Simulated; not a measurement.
```
TaP3: relaxing a made-up structure
1.0
     4.84081    0.00000    0.00000
     0.00000    4.84081    0.00000
     0.00000    0.00000    4.84081
Ta P
2 6
Direct
  0.50000 0.50000 0.50000
  0.00000 0.00000 0.00000
  0.00000 0.50000 0.25000
  0.00000 0.50000 0.75000
  0.50000 0.25000 0.00000
  0.75000 0.00000 0.50000
  0.50000 0.75000 0.00000
  0.25000 0.00000 0.50000
# method: DFT, PBEsol, plane-wave PAW, files of the set soft_1, scalar-relativistic, no spin, cell and ions relaxed at zero pressure; PAW set soft_1 (and 1 further level or step)
# program: unnamed code
# settings of one run: cutoff 420 eV, 6×6×6 k-mesh, Fermi-Dirac occupations, smearing width 0.05 eV, PAW set soft 1
# cost: 2 runs, 7.9 s in all on 4 threads of AMD EPYC 7B13 (Zen 3), shared host (the runs of this entry)
# notes: Bands cross the Fermi level, so it is a metal or semimetal at this level. Spin-orbit coupling is left out, which can matter for elements this heavy. The runs have no spin, and magnetism wasn’t tested.
# space group, relaxed: Pm-3n
# conventional cell: a = 4.841, b = 4.841, c = 4.841 Å; α = 90.0°, β = 90.0°, γ = 90.0°
# volume per atom: 14.18 Å³ (guess 14.96)
```

[Logs are printed without paths, hosts, clocks, repeated set-up lines and the standing remarks that a program may print on its own settings, such as how far it seeks lower states.]

[Hosts, paths, dates, database ids (printed as entryN), source tags and the programs' standing remarks are cut or masked in the printed files.]
